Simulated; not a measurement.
# TaSi2As4 monolayer in a perpendicular field

Aim: how the TaSi2As4 monolayer screens a field along its normal, and what the field does to its bands. A positive field points along +c.

Calculated with an electronic-structure code; plane-wave DFT, r2SCAN-D4, built-in PAW.

## Step 1: The structure

The cell holds 7 atoms: 4 As, 2 Si and 1 Ta. Its edges and angles: a = 3.630 Å, b = 3.630 Å, c = 49.788 Å, α = 90.0°, β = 90.0°, γ = 120.0°. Vacuum lies along c.

## Step 2: Relaxation

The starting cell is a guess, so the in-plane lattice and the atoms are relaxed first, with the slab cut off from its images along the normal.

input.yaml

```yaml
crystal:
  lattice:
    - [3.63, 0.0, 0.0]
    - [-1.815, 3.1436722157, 0.0]
    - [0.0, 0.0, 49.7884686575]
  atoms:
    - { symbol: As, position: [0.0, 0.0, 0.4057164348] }
    - { symbol: Si, position: [0.3333333333, 0.6666666667, 0.4210206037] }
    - { symbol: As, position: [0.3333333333, 0.6666666667, 0.4658100912] }
    - { symbol: Ta, position: [0.0, 0.0, 0.5], spin: 1.0 }
    - { symbol: As, position: [0.3333333333, 0.6666666667, 0.5341899088] }
    - { symbol: Si, position: [0.3333333333, 0.6666666667, 0.5789793963] }
    - { symbol: As, position: [0.0, 0.0, 0.5942835652] }
  periodic: [true, true, false]
magnetization:
  spin_polarized: true
kpoints:
  mp_grid: { grid: [12, 12, 1] }
hamiltonian:
  xc: r2scan
  dispersion: d4
scf:
  occupations: { method: fermi_dirac, width: 0.05 }
  convergence: { dr2_threshold: 1.0e-09 }
relax:
  f_tol: 0.004
  max_steps: 90
  cell: {}
output:
  write_potential: true
  write_density: true
  volumetric_format: npy
```

The run is started by

```sh
> dft run input.yaml --threads 4 --pin off --max-ram 12288MiB --backend cpu --events-out ev --progress --plain --runs-dir out
```

Numbers of over 12 decimals in the logs are rounded to 6 here.

The log of the run:

```text
Warning: relax.cell: scf.convergence.dr2_threshold = 1e-9 eV is looser than the 1.86213439517e-10 eV advised for a relaxation that steers and ends on the stress (1e-10 eV for each atom of the cell: 7, times the square of relax.cell.stress_2d_tol = 0.05 N/m over 19.4 Å (the atoms' height at the walk's start and 5 Å past either face), 2.579e-2 GPa, over a crystal's default 0.05). What an SCF threshold leaves in a stress goes as its square root, and in the free energy as the threshold itself, and one threshold admits the most on a small cell: [figures from the program's tests cut] Set scf.convergence.dr2_threshold to 1.86213439517e-10 eV or tighter. [rest of the remark cut]
Engine: dft, x86_64-unknown-linux-gnu
Pseudopotentials: kind: paw
Pseudopotential: As, paw, valence charge 15, recommended cutoff 500 eV (meta_gga), As.paw
Pseudopotential: Si, paw, valence charge 4, recommended cutoff 500 eV (meta_gga), Si.paw
Pseudopotential: Ta, paw, valence charge 13, recommended cutoff 500 eV (meta_gga), Ta.paw
Functional definition: r2SCAN
  parameter k0 = 0.174
  parameter k1 = 0.065
  parameter a1 = 4.9479
  exchange = r2scan_x(k0 = k0, k1 = k1, a1 = a1)
  correlation = r2scan_c
Crystal: 7 atoms, lattice volume = 568.163 Å³
Basis set: ecut = 500 eV, 14581 PW (Γ), exchange–correlation on 108×108×1500 points (64 copies of the dense FFT grid, shifted against one another)
Bands: 50, of which v1, the nominal top of the filled ones, is band 41 counted from 1 (40 counted from 0)
Symmetry: 12 space group operations
Space group: P-6m2 (ITA 187), of the structure as read, at distance tolerance 8.3e-5 Å
Magnetic group: BNS 187.209 (UNI 1439), of the structure as read, at distance tolerance 8.3e-5 Å
k-points: 19 of 144 (time reversal used)
Non-local potential: As, projectors of the file, l = 0: 2, l = 1: 2, l = 2: 3, l = 3: 1
Non-local potential: Si, projectors of the file, l = 0: 2, l = 1: 2, l = 2: 2
Non-local potential: Ta, projectors of the file, l = 0: 3, l = 1: 2, l = 2: 2, l = 3: 1
PAW form: soft (Blöchl's): semilocal exchange-correlation on the pseudo side does not see the compensation charge
PAW frozen core: As, regenerated for the run's functional (the file was generated under x = pbe(κ = 0.804, μ = 0.219515), c = pbe(β = 0.066725))
PAW frozen core: Si, regenerated for the run's functional (the file was generated under x = pbe(κ = 0.804, μ = 0.219515), c = pbe(β = 0.066725))
PAW frozen core: Ta, regenerated for the run's functional (the file was generated under x = pbe(κ = 0.804, μ = 0.219515), c = pbe(β = 0.066725))
PAW one-centre angular grid: As, 590 points (default); XC on 160 Gauss nodes
PAW one-centre angular grid: Si, 302 points (default); XC on 160 Gauss nodes
PAW one-centre angular grid: Ta, 590 points (default); XC on 160 Gauss nodes
Initial density: superposition of atomic densities (neutral atoms: chi_scale 0, normalization atom)
Starting moments: Σ|m| = 1 μB on 1 of 7 sites
Initial wavefunctions: pseudopotential atomic-orbital guess
Functional: x = r2scan, c = r2scan; τ floored in thin density (d = 2e-4 eV/Å³)
SCF iter   1: F=—  HF=-30681.562109 eV  |F-HF|=—  |Δ(HF+E_count)|=         —  Δρ=1.11e-2 (↑1.11e-2 ↓1.08e-2)  dr2=3.68e0  dr2_τ=1.98e-2  dr2_m=2.34e-2  M=0.692 μB ∫|m|=0.832 μB  β_m=0.97  ethr=3.10e-3  ⟨swp⟩=14.3  Hψ=10854  notcnv=0  defer=8
Mixer restart at iter 1: flushing history
preconditioner: auto → LDOS  [metal: Δε(μ)=0.053 eV  Ē_g=9.294 eV  σ=0.050 eV  W_gap=0.26  n_scr=30 (ndim 8)  ℏωp=8.9 eV  f_vac=0.729  D(μ)=1.59/eV (n_scr^D=10)]
spin=Collinear: LDOS preconditioning applied to the charge; magnetization (m = ρ↑ − ρ↓) channel mixes plain (no charge-response kernel on spin).
SCF iter   2: F=—  HF=-30681.358939 eV  |F-HF|=—  |Δ(HF+E_count)|=   2.03e-1  Δρ=7.41e-3 (↑7.40e-3 ↓7.41e-3)  dr2=1.30e0  dr2_τ=4.10e-3  dr2_m=1.62e-3  M=0.745 μB ∫|m|=0.880 μB  β_m=0.30  ethr=3.10e-3  ⟨swp⟩=3.7  Hψ=3358  notcnv=0  defer=91  κ⁻¹=1.0e0(r=1)
SCF iter   3: F=—  HF=-30681.312494 eV  |F-HF|=—  |Δ(HF+E_count)|=   4.64e-2  Δρ=3.37e-3 (↑3.21e-3 ↓3.37e-3)  dr2=1.60e-1  dr2_τ=9.24e-4  dr2_m=6.91e-3  M=0.767 μB ∫|m|=0.889 μB  β_m=0.78  ethr=1.60e-3  ⟨swp⟩=3.8  Hψ=3276  notcnv=0  defer=91  κ⁻¹=3.9e-2(r=2)
SCF iter   4: F=—  HF=-30681.346539 eV  |F-HF|=—  |Δ(HF+E_count)|=         —  Δρ=1.04e-3 (↑1.04e-3 ↓9.77e-4)  dr2=1.13e-2  dr2_τ=8.46e-5  dr2_m=5.12e-4  M=0.761 μB ∫|m|=0.850 μB  β_m=1.00  ethr=1.97e-4  ⟨swp⟩=3.3  Hψ=3859  notcnv=0  defer=94  κ⁻¹=3.9e-2(r=2)
SCF iter   5: F=—  HF=-30681.354019 eV  |F-HF|=—  |Δ(HF+E_count)|=   7.48e-3  Δρ=5.92e-4 (↑5.92e-4 ↓5.78e-4)  dr2=3.46e-3  dr2_τ=3.83e-5  dr2_m=3.69e-5  M=0.759 μB ∫|m|=0.834 μB  β_m=1.00  ethr=1.39e-5  ⟨swp⟩=3.2  Hψ=4050  notcnv=0  defer=94  κ⁻¹=1.2e-3(r=3)
SCF iter   6: F=—  HF=-30681.356932 eV  |F-HF|=—  |Δ(HF+E_count)|=   2.91e-3  Δρ=2.53e-4 (↑2.40e-4 ↓2.53e-4)  dr2=6.07e-4  dr2_τ=7.19e-6  dr2_m=6.39e-6  M=0.758 μB ∫|m|=0.827 μB  β_m=1.00  ethr=4.27e-6  ⟨swp⟩=2.8  Hψ=3007  notcnv=0  defer=94  κ⁻¹=2.9e-4(r=4)
SCF iter   7: F=—  HF=-30681.357844 eV  |F-HF|=—  |Δ(HF+E_count)|=   9.12e-4  Δρ=1.02e-4 (↑9.41e-5 ↓1.02e-4)  dr2=9.88e-5  dr2_τ=1.35e-6  dr2_m=4.85e-6  M=0.761 μB ∫|m|=0.834 μB  β_m=1.00  ethr=7.50e-7  ⟨swp⟩=3.1  Hψ=3370  notcnv=0  defer=94  κ⁻¹=7.0e-5(r=5)
SCF iter   8: F=—  HF=-30681.358076 eV  |F-HF|=—  |Δ(HF+E_count)|=   2.31e-4  Δρ=4.35e-5 (↑3.97e-5 ↓4.35e-5)  dr2=2.14e-5  dr2_τ=4.18e-7  dr2_m=2.57e-6  M=0.765 μB ∫|m|=0.841 μB  β_m=1.00  ethr=1.22e-7  ⟨swp⟩=3.0  Hψ=3759  notcnv=0  defer=94  κ⁻¹=5.4e-6(r=6)
SCF iter   9: F=—  HF=-30681.358120 eV  |F-HF|=—  |Δ(HF+E_count)|=   4.42e-5  Δρ=1.60e-5 (↑1.52e-5 ↓1.60e-5)  dr2=6.95e-6  dr2_τ=3.61e-8  dr2_m=4.17e-8  M=0.768 μB ∫|m|=0.847 μB  β_m=1.00  ethr=2.64e-8  ⟨swp⟩=3.0  Hψ=4009  notcnv=0  defer=94  κ⁻¹=6.0e-7(r=7)
SCF iter  10: F=—  HF=-30681.358117 eV  |F-HF|=—  |Δ(HF+E_count)|=   2.51e-6  Δρ=9.52e-6 (↑8.87e-6 ↓9.52e-6)  dr2=1.52e-6  dr2_τ=1.45e-8  dr2_m=1.37e-7  M=0.768 μB ∫|m|=0.847 μB  β_m=1.00  ethr=8.57e-9  ⟨swp⟩=3.0  Hψ=3242  notcnv=0  defer=94  κ⁻¹=2.5e-7(r=8)
SCF iter  11: F=—  HF=-30681.358119 eV  |F-HF|=—  |Δ(HF+E_count)|=   1.73e-6  Δρ=5.36e-6 (↑5.35e-6 ↓5.36e-6)  dr2=2.08e-7  dr2_τ=8.78e-9  dr2_m=8.93e-8  M=0.767 μB ∫|m|=0.846 μB  β_m=1.00  ethr=1.88e-9  ⟨swp⟩=3.1  Hψ=3797  notcnv=0  defer=94  κ⁻¹=2.2e-7(r=8)
SCF iter  12: F=—  HF=-30681.358120 eV  |F-HF|=—  |Δ(HF+E_count)|=   9.99e-7  Δρ=1.97e-6 (↑1.97e-6 ↓1.80e-6)  dr2=4.82e-8  dr2_τ=4.51e-10  dr2_m=2.50e-9  M=0.767 μB ∫|m|=0.845 μB  β_m=1.00  ethr=2.56e-10  ⟨swp⟩=3.8  Hψ=4162  notcnv=0  defer=94  κ⁻¹=5.7e-6(r=8)
[...]
preconditioner: auto → LDOS  [metal: Δε(μ)=0.012 eV  Ē_g=8.839 eV  σ=0.050 eV  W_gap=0.06  n_scr=26 (ndim 8)  ℏωp=8.9 eV  f_vac=0.726  D(μ)=1.87/eV (n_scr^D=12)]
spin=Collinear: LDOS preconditioning applied to the charge; magnetization (m = ρ↑ − ρ↓) channel mixes plain (no charge-response kernel on spin).
SCF iter   2: F=—  HF=-30682.880467 eV  |F-HF|=—  |Δ(HF+E_count)|=   2.83e-5  Δρ=9.90e-6 (↑9.90e-6 ↓7.78e-6)  dr2=4.93e-6  dr2_τ=2.22e-7  dr2_m=3.03e-8  M=0.581 μB ∫|m|=0.658 μB  β_m=1.00  ethr=2.81e-8  ⟨swp⟩=4.4  Hψ=4343  notcnv=0  κ⁻¹=1.0e0(r=1)
SCF iter   3: F=—  HF=-30682.880509 eV  |F-HF|=—  |Δ(HF+E_count)|=   4.13e-5  Δρ=6.63e-6 (↑6.63e-6 ↓5.89e-6)  dr2=2.03e-6  dr2_τ=6.63e-8  dr2_m=4.41e-9  M=0.581 μB ∫|m|=0.657 μB  β_m=1.00  ethr=6.09e-9  ⟨swp⟩=3.1  Hψ=3110  notcnv=0  κ⁻¹=1.5e-3(r=2)
SCF iter   4: F=—  HF=-30682.880554 eV  |F-HF|=—  |Δ(HF+E_count)|=   4.58e-5  Δρ=4.08e-6 (↑4.08e-6 ↓3.87e-6)  dr2=6.68e-7  dr2_τ=1.94e-8  dr2_m=4.96e-10  M=0.581 μB ∫|m|=0.657 μB  β_m=1.00  ethr=2.51e-9  ⟨swp⟩=3.3  Hψ=3583  notcnv=0  κ⁻¹=2.4e-4(r=3)
SCF iter   5: F=—  HF=-30682.880582 eV  |F-HF|=—  |Δ(HF+E_count)|=   2.79e-5  Δρ=2.57e-6 (↑2.57e-6 ↓2.48e-6)  dr2=2.31e-7  dr2_τ=6.75e-9  dr2_m=2.09e-10  M=0.581 μB ∫|m|=0.657 μB  β_m=1.00  ethr=8.25e-10  ⟨swp⟩=3.1  Hψ=3180  notcnv=0  κ⁻¹=2.2e-5(r=4)
SCF iter   6: F=—  HF=-30682.880609 eV  |F-HF|=—  |Δ(HF+E_count)|=   2.73e-5  Δρ=1.38e-6 (↑1.38e-6 ↓1.31e-6)  dr2=7.52e-8  dr2_τ=1.76e-9  dr2_m=1.15e-10  M=0.581 μB ∫|m|=0.657 μB  β_m=1.00  ethr=2.85e-10  ⟨swp⟩=3.7  Hψ=3365  notcnv=0  κ⁻¹=4.7e-6(r=5)
SCF iter   7: F=—  HF=-30682.880620 eV  |F-HF|=—  |Δ(HF+E_count)|=   1.08e-5  Δρ=6.15e-7 (↑6.15e-7 ↓5.89e-7)  dr2=1.69e-8  dr2_τ=3.32e-10  dr2_m=1.60e-11  M=0.580 μB ∫|m|=0.657 μB  β_m=1.00  ethr=9.28e-11  ⟨swp⟩=3.8  Hψ=3562  notcnv=0  κ⁻¹=2.7e-6(r=6)
SCF iter   8: F=—  HF=-30682.880626 eV  |F-HF|=—  |Δ(HF+E_count)|=   5.59e-6  Δρ=2.47e-7 (↑2.47e-7 ↓2.41e-7)  dr2=3.05e-9  dr2_τ=4.32e-11  dr2_m=7.23e-12  M=0.580 μB ∫|m|=0.657 μB  β_m=1.00  ethr=2.08e-11  ⟨swp⟩=4.3  Hψ=4244  notcnv=0  κ⁻¹=1.4e-6(r=7)
SCF iter   9: F=—  HF=-30682.880627 eV  |F-HF|=—  |Δ(HF+E_count)|=   6.87e-7  Δρ=7.65e-8 (↑6.62e-8 ↓7.65e-8)  dr2=1.04e-10  dr2_τ=2.11e-12  dr2_m=6.69e-12  M=0.580 μB ∫|m|=0.657 μB  β_m=1.00  ethr=3.76e-12  ⟨swp⟩=3.8  Hψ=3532  notcnv=0  κ⁻¹=1.8e-7(r=8)
SCF iter  10: F=-30682.880627 eV  HF=-30682.880627 eV  |F-HF|=4.27e-9  |Δ(HF+E_count)|=   9.63e-9  Δρ=3.95e-8 (↑3.82e-8 ↓3.95e-8)  dr2=2.52e-11  dr2_τ=5.81e-13  dr2_m=1.44e-12  M=0.580 μB ∫|m|=0.657 μB  ethr=1.00e-12  ⟨swp⟩=12.2  Hψ=13455  notcnv=0
SCF 7 converged in 10 iterations: F = -30682.880627 eV  dr2 = 2.52e-11
relax step   7: F+E_penalty+E_count = -30682.88062659 eV  Δ(F+E_penalty+E_count) = -2.203e-4 eV  max|allowed force component| = 9.529e-4 eV/Å  Δτ_max = 0.0000 Å  P = +0.003 N/m  Ω = 575.275 Å³  fix = [c, alpha, beta]  reactions: c +0.000 N/m  stress off target by 3.44e-3 N/m on what of the cell is left free  SCF on the basis re-selected at this cell (its energy is not comparable with the rows above)  (10 SCF iters)
basis re-selected at this cell: Δ(F+E_penalty+E_count) = -2.203e-4 eV, ΔP = +0.001 N/m vs the last step (what re-selecting the basis moved, of the pressure what is left beyond the Pulay correction that the steps carried, after the strain that the cell walked since its last selection, with what the two solves' SCF thresholds leave and, on support functions, any second-order correction that the steps lacked; it is no m [...]
WARN: The output density's exchange-correlation potential varies sharply where the density is thin. Do not read a vacuum level from v_tot or v_xc, or from such a field of the output density. On a cell that repeats whose density bears no net charge and no dipole along the vacuum's axis use v_es (v_loc + v_h of the components); under efield.dipole_correction with no amplitude use v_es + v_field, which holds any externa [...]
SCF converged after 10 iterations
Stability not checked: this state was not tested for a lower state beside it, because the mixer in use, unlike msr1, does not test its closes by its own steps (another_mixer; see scf.mixing.algorithm and scf.lower_state_search)
Magnetization: 0.5805 μB (40.7902 up, 40.2098 down)
Absolute magnetization: 0.6565 μB (∫|ρ↑−ρ↓|, with the PAW one-centre terms)
Spin contamination: 0.0067 ħ² per cell (⟨S²⟩ above its minimum at these occupations)
Per-site moments (μB) at R_I (Å): [(0.00360928, 0.975558), (0.010702, 0.966521), (-0.00881582, 0.966521), (0.288610, 1.072724), (-0.00881582, 0.966521), (0.010702, 0.966521), (0.00360928, 0.975558)]
Free energy (F): -30682.880627 eV
Harris-Foulkes:  -30682.880627 eV  (|F-HF|=4.27e-9)
Internal energy: -30682.865741 eV  (E = F + TS)
E sigma→0 (E₀):  -30682.873184 eV
Entropy (-TS):   -0.014886 eV (-2.127 meV/atom)
Fermi energy:    -5.035829 eV
--- Per-component energies (eV) ---
  E_band       = -2381.949840
  E_kinetic    = 862.798875
  E_local      = -446932.977791  (includes V_loc(G=0)·N_el)
  E_nonlocal   = -2616.248909
  E_hartree    = 223089.251511
  E_xc         = -605.535484
  E_vxc        = -661.178461  (∫ρ·V_xc dr)
  E_paw        = -16853.045754  (= ΣΔE_a)
  E_vpaw       = 754.047310  (= ΣTr[D̂ρ^β])
  E_aug_tail   = 0.000072  (compensation charges beyond the density's cutoff)
  E_vtau       = 33.105967  (kinetic-family band-sum trace: ∫τ·v_τ [+ j·A + Jᵃ·Aᵃ] dr)
  E_ewald      = 212380.400323
  E_disp       = -0.769806  (pairwise vdW)
  E_core_change = -6.738777  (= ΣΔE_core)
  E_smearing   = -0.014886  (= −TS)
  E_closure    = 0.000000  (closes the sum)
  Σ components = -30682.880627   (vs F -30682.880627, Δ=0.00e0)
--- Forces (eV/Å), atoms counted from 1 ---
  atom   1  As     0.00000000    -0.00000000    -0.00055462
  atom   2  Si     0.00000000    -0.00000000     0.00095288
  atom   3  As    -0.00000000    -0.00000000    -0.00050504
  atom   4  Ta     0.00000000    -0.00000000     0.00000000
  atom   5  As    -0.00000000    -0.00000000     0.00050504
  atom   6  Si     0.00000000     0.00000000    -0.00095288
  atom   7  As    -0.00000000    -0.00000000     0.00055462
  max |Σ_I F_I| component: 7.69e-17 eV/Å
--- 2D stress c σ (N/m, compression-positive) ---
        0.003439       0.000000       0.000000
        0.000000       0.003439       0.000000
        0.000000       0.000000       0.000000
  P = ½ c Tr σ = 0.0034 N/m
--- Band table (eV; the first three rows and the last of 38) ---
  k-point 0 ↑: bands = [... 37 lower, -6.0943, -5.6297, -5.6297, -4.9062, -2.6046, -2.5280, -2.1786, -2.1786, ... 5 higher]
  k-point 1 ↑: bands = [... 37 lower, -6.2740, -5.7728, -5.7718, -4.9031, -2.4627, -2.4347, -1.9556, -1.9437, ... 5 higher]
  k-point 2 ↑: bands = [... 37 lower, -6.5949, -6.1138, -6.1026, -5.0819, -2.8613, -2.7883, -1.8992, -1.8837, ... 5 higher]
  k-point 18 ↓: bands = [... 37 lower, -7.8761, -6.8752, -6.0446, -4.1034, -3.2540, -2.9317, -2.9110, -2.1157, ... 5 higher]
  the weakly bound empty levels are not read free of the cell's end (no_gap_told)
--- Relaxed structure (6 steps of the walk, 6 accepted, 1 SCFs on fresh bases) ---
  F+E_penalty+E_count = -30682.88062659 eV   max|allowed force component| = 9.529e-4 eV/Å   (the final SCF, on the basis selected at the relaxed cell)
  cell:  # Å, volume = 575.2753 Å³
    - [3.652651, 0, 0.0]
    - [-1.826325, 3.163288, 0.0]
    - [0.0, 0.0, 49.7884686575]
  atoms:
    - { symbol: As, position: [1.0573552618554993e-17, -5.135725556199064e-17, 0.400876] }
    - { symbol: Si, position: [0.333333, 0.666667, 0.422376] }
    - { symbol: As, position: [0.333333, 0.666667, 0.469437] }
    - { symbol: Ta, position: [1.0573552618554993e-17, -5.135725556199064e-17, 0.5] }
    - { symbol: As, position: [0.333333, 0.666667, 0.530563] }
    - { symbol: Si, position: [0.333333, 0.666667, 0.577624] }
    - { symbol: As, position: [1.0573552618554993e-17, -5.135725556199064e-17, 0.599124] }
```

The job ended after 3.3 min (4 threads of AMD EPYC 9R45 (Zen 5), shared host; peak memory 2.7 GiB; 13 min of CPU time).

Relaxation path:

```tsv
step	energy less that of the first step (eV)	largest force component (eV/Å)	volume (Å³)
1	0.0000	3.3897	568.16
2	-1.4105	0.9319	565.62
3	-1.4974	0.1916	563.23
4	-1.5222	0.0356	575.16
5	-1.5223	0.0075	575.26
6	-1.5223	0.0009	575.28
7*	-1.5225	0.0010	575.28
```

Relaxation steps marked * repeat the geometry before them on a plane-wave basis chosen anew for their cell, so energy and pressure can jump there.

The run keeps the 12 symmetry operations that it works with, so distortions that break them were not tested.

```tsv
cell as run	before	after	change
a (Å)	3.630	3.653	+0.6 %
b (Å)	3.630	3.653	+0.6 %
```

The atoms that moved most (Å, along periodic axes as changes of fractional coordinates times the final cell, across vacuum about the mean position):

```tsv
atom	dx	dy	dz	length
As7	0.000	0.000	0.241	0.241
As1	0.000	0.000	-0.241	0.241
As5	0.000	0.000	-0.181	0.181
As3	0.000	0.000	0.181	0.181
Si6	0.000	0.000	-0.067	0.067
Si2	0.000	0.000	0.067	0.067
```

This step gave:

* energy at zero smearing: -30682.8732 eV
* total moment: 0.5805 μB
* site moments: 0.003609, 0.01070, -0.008816, 0.2886, -0.008816, 0.01070, 0.003609 μB

Site moment by atom:

```tsv
atom	site moment (μB)
As1	0.004
Si2	0.011
As3	-0.009
Ta4	0.289
As5	-0.009
Si6	0.011
As7	0.004
```

The lattice constant a goes from 3.630 to 3.653 Å.

(Continued in part 2 of 4.)

[Logs are printed without paths, hosts, clocks, repeated set-up lines and the standing remarks that a program may print on its own settings, such as how far it seeks lower states.]

[Hosts, paths, dates, database ids (printed as entryN), source tags and the programs' standing remarks are cut or masked in the printed files.]

[Maps of the electrostatic potential energy from the program leave out the sawtooth potential of an applied field or a dipole correction, so their vacuum need not be flat; planar profiles and work functions include it.]
